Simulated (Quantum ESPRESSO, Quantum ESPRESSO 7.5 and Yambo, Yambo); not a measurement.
# BaF2 (1T monolayer): G0W0 with Yambo, start to end

How does a plane-wave GW calculation on BaF2 (1T monolayer) run from the first input to the gap?

Program: Quantum ESPRESSO 7.5 and Yambo 5.3.0. Level of theory: PBE and many-body steps on it, plane waves. Results are calculated unless marked as measured.

This is a report of a sequence of runs, with most program output left out.

**1. Starting point**

The cell holds 3 atoms: 1 Ba and 2 F. Cell: a = 4.217 Å, b = 4.217 Å, c = 15.000 Å, α = 90.0°, β = 90.0°, γ = 120.0°. Vacuum lies along c.

The structure was relaxed with PBE. The runs that relaxed it are not among those shown. Spin-orbit coupling is left out unless a step names it.

**2. Ground state**

This step: Quantum ESPRESSO 7.5; DFT, PBE, plane waves, norm-conserving pseudopotentials.

The ground-state density comes first.

pw.in reads:

```
&control
  calculation = 'scf'
  prefix = 'x'
  outdir = 'o'
  pseudo_dir = 'pseudo'
/
&system
  ibrav = 0
  nat = 3
  ntyp = 2
  ecutwfc = 72.0
  nbnd = 17
  force_symmorphic = .true.
/
&electrons
  conv_thr = 1e-10
  electron_maxstep = 80
  mixing_beta = 0.5
/
ATOMIC_SPECIES
  Ba 137.33 Ba.upf
  F 18.998 F.upf
CELL_PARAMETERS angstrom
  4.2167468358 0.0000000000 0.0000000000
  -2.1083734179 3.6518098811 0.0000000000
  0.0000000000 0.0000000000 15.0000000000
ATOMIC_POSITIONS crystal
  Ba 0.0000000000 0.0000000000 0.5000000000
  F 0.3333333333 0.6666666667 0.5651331561
  F 0.6666666667 0.3333333333 0.4348668439
K_POINTS automatic
  9 9 1 0 0 0
```

On the command line:

```sh
$ OMP_NUM_THREADS=1 mpirun -n 4 pw.x -nk 4 -in pw.in > pw.out
```

It took 14 s on 4 MPI ranks of Arm Neoverse V2, shared host; peak memory 0.58 GiB; 55 s of CPU time.

Numbers from this step:

| Item | Value |
| --- | --- |
| total energy | -2112.5960 eV |
| gap | 6.239 eV |
| k of the valence top | 0, 0, 0 |
| k of the conduction bottom | 0, 0, 0 |
| least direct gap | 6.239 eV |

The gap is direct, at Γ.

**3. Bands along the symmetry lines**

Levels along a band path, at the cheap level, show where the edges lie and whether the meshes to come will hold them.

pw.in reads:

```
&control
  calculation = 'bands'
  prefix = 'x'
  outdir = 'o'
  pseudo_dir = 'pseudo'
/
&system
  ibrav = 0
  nat = 3
  ntyp = 2
  ecutwfc = 72.0
  nbnd = 18
  force_symmorphic = .true.
/
&electrons
  conv_thr = 1e-9
  electron_maxstep = 80
  diago_full_acc = .true.
  diago_thr_init = 5e-6
/
ATOMIC_SPECIES
  Ba 137.33 Ba.upf
  F 18.998 F.upf
CELL_PARAMETERS angstrom
  4.2167468358 0.0000000000 0.0000000000
  -2.1083734179 3.6518098811 0.0000000000
  0.0000000000 0.0000000000 15.0000000000
ATOMIC_POSITIONS crystal
  Ba 0.0000000000 0.0000000000 0.5000000000
  F 0.3333333333 0.6666666667 0.5651331561
  F 0.6666666667 0.3333333333 0.4348668439
K_POINTS crystal
  25
  0.00000000 0.00000000 0.00000000 1
  0.06250000 0.00000000 0.00000000 1
  0.12500000 0.00000000 0.00000000 1
  0.18750000 0.00000000 0.00000000 1
  0.25000000 0.00000000 0.00000000 1
  0.31250000 0.00000000 0.00000000 1
  0.37500000 0.00000000 0.00000000 1
  0.43750000 0.00000000 0.00000000 1
  0.50000000 0.00000000 0.00000000 1
  0.47916667 0.04166667 0.00000000 1
  0.45833333 0.08333333 0.00000000 1
  0.43750000 0.12500000 0.00000000 1
  0.41666666 0.16666666 0.00000000 1
  0.39583333 0.20833333 0.00000000 1
  0.37500000 0.25000000 0.00000000 1
  0.35416666 0.29166666 0.00000000 1
  0.33333333 0.33333333 0.00000000 1
  0.29166666 0.29166666 0.00000000 1
  0.25000000 0.25000000 0.00000000 1
  0.20833333 0.20833333 0.00000000 1
  0.16666666 0.16666666 0.00000000 1
  0.12500000 0.12500000 0.00000000 1
  0.08333333 0.08333333 0.00000000 1
  0.04166667 0.04166667 0.00000000 1
  0.00000000 0.00000000 0.00000000 1
```

The job ended after 11 s (4 MPI ranks; peak memory 0.45 GiB).

Numbers from this step:

```
gap                        : 6.238 eV
k of the valence top       : 0.1667, 0.1667, 0
k of the conduction bottom : 0, 0, 0
least direct gap           : 6.239 eV
```

The gap is 6.238 eV, −0.001 eV from the run before at this level.

Electronic bands along the path, in eV, zero at the top of the highest filled band:

```csv
point,band 9,band 10,band 11,band 12,band 13,band 14,band 15,band 16
Γ,-0.73,-0.21,0.00,0.00,6.24,7.27,7.89,8.97
halfway,-0.70,-0.21,-0.07,-0.03,6.97,7.60,8.48,8.59
M,-0.21,-0.14,-0.08,-0.02,7.55,7.95,9.28,9.41
halfway,-0.26,-0.18,-0.10,-0.08,7.71,8.00,8.85,9.55
K,-0.30,-0.26,-0.26,-0.08,8.00,8.21,8.21,10.03
halfway,-0.66,-0.23,-0.11,0.00,7.15,7.67,8.60,8.79
Γ,-0.73,-0.21,0.00,0.00,6.24,7.27,7.89,8.97
```

**4. Empty states on the mesh, 6×6×1 mesh, 194 bands**

The sums over transitions need many empty states on a uniform mesh; this step solves for them.

pw.in reads:

```
&control
  calculation = 'nscf'
  prefix = 'x'
  outdir = 'o'
  pseudo_dir = 'pseudo'
/
&system
  ibrav = 0
  nat = 3
  ntyp = 2
  ecutwfc = 72.0
  nbnd = 194
  force_symmorphic = .true.
/
&electrons
  conv_thr = 1e-9
  electron_maxstep = 80
  diago_full_acc = .true.
  diago_thr_init = 5e-6
/
ATOMIC_SPECIES
  Ba 137.33 Ba.upf
  F 18.998 F.upf
CELL_PARAMETERS angstrom
  4.2167468358 0.0000000000 0.0000000000
  -2.1083734179 3.6518098811 0.0000000000
  0.0000000000 0.0000000000 15.0000000000
ATOMIC_POSITIONS crystal
  Ba 0.0000000000 0.0000000000 0.5000000000
  F 0.3333333333 0.6666666667 0.5651331561
  F 0.6666666667 0.3333333333 0.4348668439
K_POINTS automatic
  6 6 1 0 0 0
```

The job ended after 55 s (4 MPI ranks; peak memory 1.3 GiB; 3.7 min of CPU time).

This step gave:

```
gap                                                           : 6.238 eV
k of the valence top                                          : 0.1667, 0.1667, 0
k of the conduction bottom                                    : 0, 0, 0
least direct gap                                              : 6.239 eV
k points computed                                             : 7
lowest point of the top converged band, above the valence top : 53.0209 eV
```

On this mesh the gap is 6.238 eV.

**5. Conversion and set-up**

This step: Yambo 5.3.0; conversion and set-up on PBE, plane waves, norm-conserving pseudopotentials.

The states are converted to the many-body program's format and the q mesh is built.

On the command line:

```sh
$ (cd o/x.save; p2y > p2y.log; mv SAVE ../..); yambo > setup.log
```

**6. Screening and self-energy, 6×6×1 mesh, 194 bands, screening to 142.9 eV**

G0W0 replaces the xc potential by the self-energy, built once from these orbitals. Only a window of levels is corrected, while the sums run over the empty bands that the input names.

This step: G0W0 on PBE, plane waves, norm-conserving pseudopotentials.

gw1.in reads:

```
HF_and_locXC
gw0
dyson
ppa
em1d
rim_cut
rim_w
RandQpts= 3000000
RandGvec= 100 RL
CUTGeo= "slab z"
RandGvecW= 9 RL
EXXRLvcs= 72 Ry
VXCRLvcs= 288 Ry
Chimod= "HARTREE"
% BndsRnXp
 1 | 194 |
%
NGsBlkXp= 10.5 Ry
% LongDrXp
 1 | 1 | 0 |
%
% GbndRnge
 1 | 194 |
%
DysSolver= "n"
ExtendOut
PPAPntXp= 27.21138 eV
% QPkrange
 5 | 5 | 11 | 14 |
 1 | 1 | 11 | 14 |
%
```

On the command line:

```sh
$ OMP_NUM_THREADS=1 mpirun -n 4 yambo -F gw1.in -J gw1 -C gw1 > gw1.log
```

Numbers from this step:

* G0W0 gap on the points computed: 9.777 eV
* starting gap on the mesh: 6.238 eV
* k of the valence top: 0, 0, 0
* k of the conduction bottom: 0, 0, 0
* least direct G0W0 gap on the computed points: 9.777 eV
* Z at the valence top: 0.8070
* Z at the conduction bottom: 0.9359

The gap on the mesh goes from 6.24 eV to 9.78 eV, a correction of +3.54 eV.

Limits: finite bands, cutoff and mesh; no spin-orbit coupling. v1 is the top filled band, c1 the lowest empty one. Levels before and after the correction, in eV, zero at the valence-band top of each column:

```csv
,conduction bottom,valence top
Kohn-Sham,6.24,0.00
G0W0,9.78,0.00
```

```csv
,level,energy (eV)
Kohn-Sham,Γ v2-v1,-0.001
Kohn-Sham,Γ c1,6.238
Kohn-Sham,Γ c2,7.268
G0W0,Γ v2-v1,0.000
G0W0,Γ c1,9.777
G0W0,Γ c2,10.486
```

**7. Where the time went**

Times are wall times on the hardware named with each run, good to a factor of about two.

```csv
step,time,memory (GiB)
ground state,14 s,0.58
bands along the symmetry lines,11 s,0.45
empty states on the mesh,55 s,1.3
```

**8. Outcome**

- PBE gap: 6.24 eV, indirect (only 1 meV under the direct gap)
- G0W0 gap on the mesh: 9.78 eV
- GW settings: 6×6×1 mesh, 194 bands, screening to 142.9 eV, Godby-Needs plasmon pole
- known limits: not at the basis limit; no spin-orbit coupling

**Reading.** G0W0 moves the gap on the mesh from 6.24 eV to 9.78 eV (+3.54 eV), with Z of 0.81 and 0.94 at the edges. Only 2 of the mesh's irreducible points were corrected, so a valley elsewhere could overtake. The dearest step here is «screening and self-energy». Bands and cutoff are finite, so the gap is not at the basis limit. The miss can reach some tenths of an eV and take either sign; the mesh is an error of its own. In the G0W0 run levels were corrected at 2 k points alone, so a gap called «on the mesh» is the least over those, and an edge elsewhere would be missed. The many-body steps are scalar-relativistic: spin-orbit coupling is not in them.

[Paths, hosts, dates, memory and timing lines, banners, echoed tables and standing remarks are left out of the program output.]

[Logs are printed without paths, hosts, clocks, repeated set-up lines and the standing remarks that a program may print on its own settings, such as how far it seeks lower states.]

[Runs of the session that timed out or met a known fault of the program may be left out.]

[Hosts, paths, dates, database ids (printed as entryN), source tags and the programs' standing remarks are cut or masked in the printed files.]
